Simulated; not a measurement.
# What ScAlB4 (built on the sites of a database entry of ScB2) distorts into

Aim: this structure of ScAlB4 (built on the sites of a database entry of ScB2) is to be tested for unstable modes, and one is followed downhill.

Calculated with an electronic-structure code; DFT LDA, scalar-relativistic, plane waves, PAW.

This is a report of a sequence of runs, with most program output left out.

The structure was built from a prototype and need not be the compound's stable phase.

### Step 1. Set-up

The structure is cubic, space group F-43m (No. 216). The conventional cell has a = 5.989 Å, b = 5.989 Å, c = 5.989 Å, α = 90.00°, β = 90.00°, γ = 90.00°. Nearest to Sc lie 12 B at 2.52 Å and 4 Al at 2.59 Å. Nearest to Al lie 12 B at 2.46 Å and 4 Sc at 2.59 Å. Nearest to B lie 6 B at 1.80 to 2.43 Å and 3 Al at 2.46 Å and 3 Sc at 2.52 Å. Farther neighbours are not listed.

### Step 2. The dispersion

The cell comes from relaxations at this level that are not shown. Stability and thermal properties need the whole zone. Linear response on a 4×4×4 q mesh gives force constants as far as a supercell of that size would.

File input.yaml:

```yaml
crystal:
  lattice:
    - [0.0, 2.9945439792, 2.9945439792]
    - [2.9945439792, 0.0, 2.9945439792]
    - [2.9945439792, 2.9945439792, 0.0]
  atoms:
    - { symbol: Sc, position: [0.25, 0.25, 0.25] }
    - { symbol: Al, position: [0.0, 0.0, 0.0] }
    - { symbol: B, position: [0.6435638331, 0.6435638331, 0.6435638331] }
    - { symbol: B, position: [0.0693085008, 0.6435638331, 0.6435638331] }
    - { symbol: B, position: [0.6435638331, 0.0693085008, 0.6435638331] }
    - { symbol: B, position: [0.6435638331, 0.6435638331, 0.0693085008] }
kpoints:
  mp_grid: { grid: [12, 12, 12] }
hamiltonian:
  xc: lda
scf:
  occupations: { method: methfessel_paxton, width: 0.2 }
output:
  eigenvalues: true
phonons:
  method: dfpt
  qmesh: [4, 4, 4]
  temperatures: { t_max: 1000, t_step: 50 }
  qpath:
    path:
      - [[0.0, 0.0, 0.0], [-0.5, -0.5, 0.0], [-0.375, -0.375, 0.25]]
      - [[-0.375, 0.0, 0.375], [0.0, 0.0, 0.0], [0.0, 0.0, 0.5], [-0.5, -0.25, 0.25], [-0.5, -0.5, 0.0]]
    npoints: 10
```

Launch:

```
$ dft run input.yaml --threads 8 --pin off --max-ram 14336MiB --backend cpu --events-out ev --progress --plain --runs-dir out
```

Elapsed: 20 min, on 8 threads of Arm Neoverse N1, shared host; peak memory 4.7 GiB; 2.6 h of CPU time.

This step gave:

| Property | Result |
| --- | --- |
| volume per atom | 8.951 Å³ |
| gap on the k-mesh | 0 eV |
| sum-rule residual before enforcement | 1.49e-5 eV/Å² |
| lowest frequency on the path | -322.1 cm⁻¹ |
| point group | -43m |
| highest frequency on the path or at a solved wavevector | 744.4 cm⁻¹ |
| highest optical mode at the zone centre (no LO-TO term) | 660.9 cm⁻¹ |
| lowest optical zone-centre mode | 239.1 cm⁻¹ |
| lowest mode on the q mesh (acoustic modes at Γ apart) | -322.1 cm⁻¹ |

Frequencies (cm⁻¹) solved at each irreducible wavevector; negative means imaginary. Frequencies by wavevector, by row:

| q in reciprocal lattice units | star | mode 1 | mode 2 | mode 3 | mode 4 | mode 16 | mode 17 | mode 18 |
| --- | --- | --- | --- | --- | --- | --- | --- | --- |
| 0 0 0 | 1 | 0 | 0 | 0 | 239.1 | 454.6 | 454.6 | 660.9 |
| 0 0 0.25 | 8 | 34.5 | 96.7 | 96.7 | 204 | 490.1 | 490.1 | 697.6 |
| 0 0 -0.5 | 4 | -37.9 | 153.6 | 153.6 | 229.3 | 519.4 | 519.4 | 719.2 |
| 0 0.25 0.25 | 6 | -140.3 | -140.3 | 192.4 | 192.4 | 512.4 | 512.4 | 710 |
| 0 0.25 -0.5 | 24 | -233.2 | -111.4 | 67.8 | 180.1 | 537 | 549.1 | 733.3 |
| 0 0.25 -0.25 | 12 | -203.2 | -49.5 | 77.8 | 180 | 518.6 | 545 | 723 |
| 0 -0.5 -0.5 | 3 | -184.6 | -184.6 | -127.1 | 177.2 | 557.3 | 557.3 | 743 |
| 0.25 -0.5 -0.25 | 6 | -322.1 | -122.3 | 121.1 | 148.1 | 538 | 555.9 | 744.4 |

Interpolated from a 4×4×4 q mesh. The phonon branches at the labelled points (cm⁻¹):

| point | branch 1 | branch 2 | branch 3 | branch 4 | branch 15 | branch 16 | branch 17 | branch 18 |
| --- | --- | --- | --- | --- | --- | --- | --- | --- |
| Γ | 0 | 0 | 0 | 239 | 455 | 455 | 455 | 661 |
| halfway | -140 | -140 | 192 | 192 | 483 | 512 | 512 | 710 |
| X | -185 | -185 | -127 | 177 | 495 | 557 | 557 | 743 |
| halfway | -234 | -172 | -103 | 170 | 492 | 553 | 559 | 743 |
| U | -283 | -141 | 41 | 175 | 511 | 543 | 560 | 742 |
| jump to K | -283 | -141 | 41 | 175 | 511 | 543 | 560 | 742 |
| halfway | -142 | 111 | 114 | 159 | 489 | 501 | 521 | 708 |
| Γ | 0 | 0 | 0 | 239 | 455 | 455 | 455 | 661 |
| halfway | 34 | 97 | 97 | 204 | 485 | 490 | 490 | 698 |
| L | -38 | 154 | 154 | 229 | 496 | 519 | 519 | 719 |
| halfway | -240 | -65 | 127 | 170 | 516 | 527 | 548 | 732 |
| W | -322 | -122 | 121 | 148 | 524 | 538 | 556 | 744 |
| halfway | -271 | -121 | -109 | 158 | 491 | 553 | 556 | 744 |
| X | -185 | -185 | -127 | 177 | 495 | 557 | 557 | 743 |

Symmetry leaves 8 wavevectors to solve. The lowest mode among them, the acoustic zeros apart, lies at q = (0.25, -0.5, -0.25) and is imaginary, 322.1i cm⁻¹, so the energy falls along it.

### Step 3. The mode frozen in, largest atomic shift 0 Å

The mode followed lies at q = (0, -0.5, -0.5) with frequency 127.1i cm⁻¹, one of the unstable modes though not the softest. At small amplitude the distorted cell has space group no. 115 by a symmetry search on the positions. The undistorted cell that holds it gives the zero of energy on the same k mesh.

System of this step: ScAlB4 (built on the sites of a database entry of ScB2). The structure is cubic, space group F-43m (No. 216). The conventional cell has a = 5.989 Å, b = 5.989 Å, c = 5.989 Å, α = 90.00°, β = 90.00°, γ = 90.00°. Nearest to Sc lie 12 B at 2.52 Å and 4 Al at 2.59 Å. Al has 12 B at 2.46 Å and 4 Sc at 2.59 Å nearest. B has 6 B at 1.80 to 2.43 Å and 3 Al at 2.46 Å and 3 Sc at 2.52 Å nearest. Farther neighbours are not listed.

File input.yaml:

```yaml
crystal:
  lattice:
    - [0.0, -2.9945439792, -2.9945439792]
    - [0.0, 2.9945439792, -2.9945439792]
    - [5.9890879585, 0.0, 0.0]
  atoms:
    - { symbol: Sc, position: [0.0, 0.5, 0.75] }
    - { symbol: Sc, position: [0.5, 0.0, 0.25] }
    - { symbol: Al, position: [0.5, 0.5, 0.5] }
    - { symbol: Al, position: [0.0, 0.0, 0.0] }
    - { symbol: B, position: [0.2128723338, 0.5, 0.1435638331] }
    - { symbol: B, position: [0.7128723338, 0.0, 0.6435638331] }
    - { symbol: B, position: [0.7871276662, 0.5, 0.1435638331] }
    - { symbol: B, position: [0.2871276662, 0.0, 0.6435638331] }
    - { symbol: B, position: [0.5, 0.7871276662, 0.8564361669] }
    - { symbol: B, position: [0.0, 0.2871276662, 0.3564361669] }
    - { symbol: B, position: [0.5, 0.2128723338, 0.8564361669] }
    - { symbol: B, position: [0.0, 0.7128723338, 0.3564361669] }
kpoints:
  mp_grid: { grid: [8, 8, 6] }
hamiltonian:
  xc: lda
scf:
  occupations: { method: methfessel_paxton, width: 0.2 }
output:
  forces: true
  stress: true
  eigenvalues: true
```

Wall time 5.2 s (8 threads); peak memory 0.56 GiB.

Numbers from this step:

* pressure: -0.03939 GPa
* energy from the undistorted cell: 0 meV/atom

The run ends at a pressure of -0.04 GPa, with forces up to 0.032 eV/Å.

### Step 4. The mode frozen in, largest atomic shift 0.14 Å

The atoms are moved along the unstable eigenvector, the largest shift by 0.14 Å, with the cell fixed.

File input.yaml:

```yaml
crystal:
  lattice:
    - [0.0, -2.9945439792, -2.9945439792]
    - [0.0, 2.9945439792, -2.9945439792]
    - [5.9890879585, 0.0, 0.0]
  atoms:
    - { symbol: Sc, position: [0.0, 0.5, 0.7635722976] }
    - { symbol: Sc, position: [0.5, 0.0, 0.2364277024] }
    - { symbol: Al, position: [0.5, 0.5, 0.5] }
    - { symbol: Al, position: [0.0, 0.0, 0.0] }
    - { symbol: B, position: [0.205655522, 0.5, 0.1663758695] }
    - { symbol: B, position: [0.7200891457, 0.0, 0.6207517966] }
    - { symbol: B, position: [0.794344478, 0.5, 0.1663758695] }
    - { symbol: B, position: [0.2799108543, 0.0, 0.6207517966] }
    - { symbol: B, position: [0.5, 0.794344478, 0.8336241305] }
    - { symbol: B, position: [0.0, 0.2799108543, 0.3792482034] }
    - { symbol: B, position: [0.5, 0.205655522, 0.8336241305] }
    - { symbol: B, position: [0.0, 0.7200891457, 0.3792482034] }
kpoints:
  mp_grid: { grid: [8, 8, 6] }
hamiltonian:
  xc: lda
scf:
  occupations: { method: methfessel_paxton, width: 0.2 }
output:
  forces: true
  stress: true
  eigenvalues: true
  write_density: true
  write_potential: true
  elf: true
  volumetric_format: npy
```

The job ended after 7.2 s (8 threads; peak memory 0.59 GiB; 54 s of CPU time).

Numbers from this step:

```yaml
pressure: 1.208 GPa
energy_from_the_undistorted_cell: -2.431 meV/atom
```

The energy, extrapolated to zero smearing, is -2.43 meV/atom against the undistorted cell.

The run ends at a pressure of 1.21 GPa, with forces up to 0.15 eV/Å.

### Step 5. Energy along the mode, all amplitudes (two of the runs are shown above)

An imaginary frequency means negative curvature, so the energy should fall and then rise again as anharmonic terms take over.

This step gave:

| Property | Result |
| --- | --- |
| depth at the lowest point sampled | 2.431 meV/atom |
| largest atomic shift at that point | 0.14 Å |

The energy from the parent by largest atomic shift:

| largest atomic shift (Å) | energy from the parent (meV/atom) |
| --- | --- |
| 0.000 | 0 |
| 0.040 | -0.326 |
| 0.080 | -1.27 |
| 0.140 | -2.43 |
| 0.220 | 0.844 |
| 0.320 | 21.0 |

Displacement at unit largest shift by atom:

| atom | x (Å) | y (Å) | z (Å) | size |
| --- | --- | --- | --- | --- |
| Sc1 | 0.58 | 0.00 | 0.00 | 0.58 |
| Sc2 | -0.58 | 0.00 | 0.00 | 0.58 |
| Al3 | 0.00 | 0.00 | 0.00 | 0.00 |
| Al4 | 0.00 | 0.00 | 0.00 | 0.00 |
| B5 | 0.98 | 0.15 | 0.15 | 1.00 |
| B6 | -0.98 | -0.15 | -0.15 | 1.00 |
| B7 | 0.98 | -0.15 | -0.15 | 1.00 |
| B8 | -0.98 | 0.15 | 0.15 | 1.00 |
| B9 | -0.98 | 0.15 | -0.15 | 1.00 |
| B10 | 0.98 | -0.15 | 0.15 | 1.00 |
| B11 | -0.98 | -0.15 | 0.15 | 1.00 |
| B12 | 0.98 | 0.15 | -0.15 | 1.00 |

The lowest of the steps tried is at 0.14 Å, 2.43 meV/atom below the parent; the bottom of the well need not coincide with a step.

### Step 6. Relaxation from the frozen mode

Starting from the lowest point found, all atoms and the cell are let go, so that strain and other modes of the same symmetry can join in.

input.yaml: that of step 4 with these lines changed.

```diff
@@ -32 +32,6 @@
   volumetric_format: npy
+relax:
+  adjacent_minimum: "off"
+  f_tol: 0.002
+  max_steps: 120
+  cell: { stress_tol: 0.03 }
```

It took 2.3 min on 8 threads; peak memory 0.66 GiB.

The steps of the relaxation:

| step | energy less that of the first step (eV) | largest force component (eV/Å) | pressure (GPa) | volume (Å³) |
| --- | --- | --- | --- | --- |
| 1 | 0.0000 | 0.1035 | 1.21 | 107.41 |
| 2 | -0.0031 | 0.0845 | 0.43 | 107.84 |
| 3 | -0.0057 | 0.0546 | -0.13 | 108.05 |
| 4 | -0.0119 | 0.0492 | -0.32 | 108.22 |
| 5 | -0.4757 | 0.7460 | 2.41 | 109.07 |
| 6 | -0.7658 | 1.8935 | 9.46 | 111.05 |
| 7 | -1.3536 | 1.7224 | 2.37 | 117.46 |
| 8 | -1.4727 | 0.3967 | 0.96 | 119.66 |
| 9 | -1.2419 | 1.0067 | -5.10 | 117.40 |
| 10 | -1.5944 | 0.1160 | 1.67 | 117.17 |
| 11 | -1.6124 | 0.0880 | 0.98 | 117.03 |
| 12 | -1.6240 | 0.0559 | -0.15 | 116.76 |
| 13 | -1.6249 | 0.0432 | 0.14 | 116.49 |
| 14 | -1.6250 | 0.0307 | -0.12 | 116.70 |
| 15 | -1.6252 | 0.0013 | 0.01 | 116.62 |
| 16* | -1.6475 | 0.0034 | 0.23 | 116.62 |
| 17 | -1.6476 | 0.0037 | 0.02 | 116.76 |
| 18 | -1.6375 | 0.2330 | 0.46 | 116.76 |
| 19 | -1.6476 | 0.0013 | 0.00 | 116.79 |
| 20* | -1.6478 | 0.0013 | 0.00 | 116.79 |

Relaxation steps marked * repeat the geometry before them on a plane-wave basis chosen anew for their cell, so energy and pressure can jump there. Relaxation steps 9, 18 were tried and not accepted.

The run keeps the 8 symmetry operations that it works with, so distortions that break them were not tested.

| conventional cell, symmetrised | before | after | change |
| --- | --- | --- | --- |
| a (Å) | 4.235 | 4.445 | +5.0 % |
| b (Å) | 4.235 | 4.445 | +5.0 % |
| c (Å) | 5.989 | 5.912 | -1.3 % |
| volume (Å³/atom) | 8.95 | 9.73 | +8.7 % |

The atoms that moved most (Å, as changes of fractional coordinates times the final cell):

| atom | dx | dy | dz | length |
| --- | --- | --- | --- | --- |
| B10 | -0.095 | -0.281 | 0.281 | 0.409 |
| B8 | 0.095 | 0.281 | 0.281 | 0.409 |
| B12 | -0.095 | 0.281 | -0.281 | 0.409 |
| B6 | 0.095 | -0.281 | -0.281 | 0.409 |
| B11 | -0.346 | -0.072 | 0.072 | 0.361 |
| B9 | -0.346 | 0.072 | -0.072 | 0.361 |
| B7 | 0.346 | -0.072 | -0.072 | 0.361 |
| B5 | 0.346 | 0.072 | 0.072 | 0.361 |

The relaxed structure:

```xyz
12
Lattice="0.0000 -3.1429 -3.1429 0.0000 3.1429 -3.1429 5.9116 0.0000 0.0000" Properties=species:S:1:pos:R:3 pbc="T T T"
Sc    4.6265    1.5715   -1.5715
Sc    1.2851   -1.5715   -1.5715
Al    2.9558    0.0000   -3.1429
Al    0.0000    0.0000    0.0000
B     1.3299    0.9973   -2.1456
B     3.7644   -2.5445   -2.5445
B     1.3299   -0.9973   -4.1402
B     3.7644   -0.5985   -0.5985
B     4.5817    0.9973   -4.1402
B     2.1471    0.5985   -0.5985
B     4.5817   -0.9973   -2.1456
B     2.1471    2.5445   -2.5445
```

This step gave:

* pressure: -0.002499 GPa
* volume per atom: 9.732 Å³

Electrostatic potential energy in the ac plane at fractional y = 0.000, with atoms of Sc and Al and B within 0.2 Å of it. With pseudopotentials it is smooth inside the atoms' cores, unlike the true potential.

Values in eV, 18 rows by 14 columns, each cell a mean:
```
  4  -3  -6   5  11  12  12  12  12  12   9   0  -6   0
 -6  -6  -1   8  11  11  10  10  11  12  11   5  -3  -6
  0   2   6  10  11   9   7   6   8  10  11   9   5   1
  8   7   6   6   8   7   3   1   4   8   8   6   6   8
  7  -1 -15 -14  -1   5   3   2   4   4  -6 -17 -10   3
  1 -21 -45 -44 -20   3   6   6   6  -3 -30 -48 -38 -10
 -2 -28 -51 -50 -26   3  10  11   9  -6 -38 -53 -45 -16
  3 -12 -32 -31 -10   7  11  12  10   2 -19 -35 -25  -4
  7   4  -1   0   6  10  12  12  11   9   3  -2   1   5
  6   7   8  10  10  10  10  10  10  11  10   9   8   6
  3   5   9  11  10   7   4   3   5   8  10  10   8   4
  2   5   9  10   6  -1 -10 -13  -7   2   8  10   7   4
  6   8  10   8   0 -17 -39 -44 -31  -9   4  10   9   7
  9   9  10   7  -4 -28 -52 -53 -46 -17   1   9  10   9
  5   7   8   6  -4 -26 -50 -53 -43 -15   1   8   8   6
 -6  -4   2   6   2  -9 -24 -29 -19  -4   4   5  -1  -6
 -1  -5  -5   4   6   3  -3  -5  -1   5   6   1  -7  -3
  8   0  -7   3   9  10   8   8   9  10   8  -2  -6   4
```
Columns run along a (4.4 Å; values clipped at the 3rd and 97th percentile), rows up along c (5.9 Å). Atoms in or near the plane, at fractional coordinates: Sc at (0.50, 0.22), Al at (0.00, 0.00), B at (0.81, 0.64), B at (0.19, 0.64).

ELF in the ac plane at fractional y = 0.000, with atoms of Sc and Al and B within 0.2 Å of it. It is the smooth field of the valence electrons, not physical close to the nuclei.

Ten even steps from '_' (0.01) to '@' (0.86), each cell a mean:
```
____::==----==++==--====..__
::::------++##%%**==----::::
**++==--==**%%@@%%++----==**
%%##++==**%%@@@@%%##++==**%%
@@%%====##%%%%%%%%%%**--**@@
@@**....**%%##**##%%==__--%%
%%++____==##++==****::__..##
##++::::++++--::==++==::--**
++********==::..--++********
********==::..__..--++******
%%%%##==::..........--**##%%
@@@@##--..--****++::..++%%@@
@@@@##::::####**%%++..==%%@@
@@%%++..--%%==..****::--**%%
%%##++..--##++--##**::--**##
====++--::++##%%##==::==++==
__..==++::::----::::--++--__
..__--**==........::==++..__
```
Columns run along a (4.4 Å), rows up along c (5.9 Å). Atoms in or near the plane, at fractional coordinates: Sc at (0.50, 0.22), Al at (0.00, 0.00), B at (0.81, 0.64), B at (0.19, 0.64).

Valence density in the ac plane at fractional y = 0.000, with atoms of Sc and Al and B within 0.2 Å of it. It is the smooth field of the valence electrons, not physical close to the nuclei.

Ten steps, logarithmic in the rise over the least value, from '0' (0.1 e/Å³) to '9' (7.2 e/Å³), each cell a mean:
```
00222222222210
12222333322222
33223344432223
33334455544333
44444555554444
55445544455445
55344433344345
44444322234444
44433211123444
44332111122344
54322223222344
54322466532345
44324799863334
43325899973233
33224899973233
22223678753222
01222345432221
00222222222210
```
Columns run along a (4.4 Å), rows up along c (5.9 Å). Atoms in or near the plane, at fractional coordinates: Sc at (0.50, 0.22), Al at (0.00, 0.00), B at (0.81, 0.64), B at (0.19, 0.64).

The distorted start has space group P-4m2; the relaxation ends in P-4m2.

### Step 7. The phases reached

The phases reached along the modes that were followed are set side by side.

Energies are those of the first relaxation, on the mesh of the frozen mode; space group, volume and gap are those of the last relaxation. Phases, by row:

| mode frozen in | space group | energy from parent (meV/atom) | volume (Å³/atom) | gap on mesh (eV) | lowest zone-centre optical mode (cm⁻¹) | largest shift (Å) |
| --- | --- | --- | --- | --- | --- | --- |
| parent | F-43m | 0 | 8.951 | 0 | – | – |
| q = (0, -0.5, -0.5), 185i cm⁻¹ | Pmn2_1 | -387.4 | 9.44 | 0 | – | 0.901 |
| q = (0, -0.5, -0.5), 185i cm⁻¹ | C222_1 | -396.7 | 11.47 | 0 | – | 1.054 |
| q = (0, -0.5, -0.5), 185i cm⁻¹ | Pmc2_1 | -626.7 | 9.42 | 0 | – | 1.779 |
| q = (0, -0.5, -0.5), 127i cm⁻¹ | P-4m2 | -140.1 | 9.73 | 0 | – | 0.5 |

### Step 8. What came out

```json
{
 "unstable mode of the parent": "q = (0, -0.5, -0.5), 127i cm⁻¹",
 "depth at the lowest point sampled": "2.43 meV/atom",
 "largest atomic shift at that point": "0.14 Å",
 "space group reached (within 0.01 Å)": "P-4m2",
 "energy gained over the parent (first relaxation, on the mesh of the frozen mode)": "140 meV/atom",
 "volume per atom, phase reached": "9.73 Å³"
}
```

**Reading.** Along this mode the structure falls into P-4m2, 140 meV/atom below the parent. At the parent's cell the well is 2.431 meV/atom deep on the steps tried, with its lowest point at a shift of 0.14 Å. Relaxing atoms and cell changes the gain by +137.69 meV/atom against the lowest step (energies at zero smearing). Most of the total comes from this relaxation. The modes of the phase reached were not computed on this path. Of the 4 patterns followed to their end from this parent, this one ends 487 meV/atom above the lowest, Pmc2_1. Each path keeps the symmetry of its pattern, so a lower phase may lie along a pattern not tried. With no gap, or one that is small against the smearing, the frequencies hang on the k mesh and the smearing, most of all near Kohn anomalies. The starting cell was built on a prototype and not taken from a measurement, so the phase need not exist.

[Logs are printed without paths, hosts, clocks, repeated set-up lines and the standing remarks that a program may print on its own settings, such as how far it seeks lower states.]

[Hosts, paths, dates, database ids (printed as entryN), source tags and the programs' standing remarks are cut or masked in the printed files.]
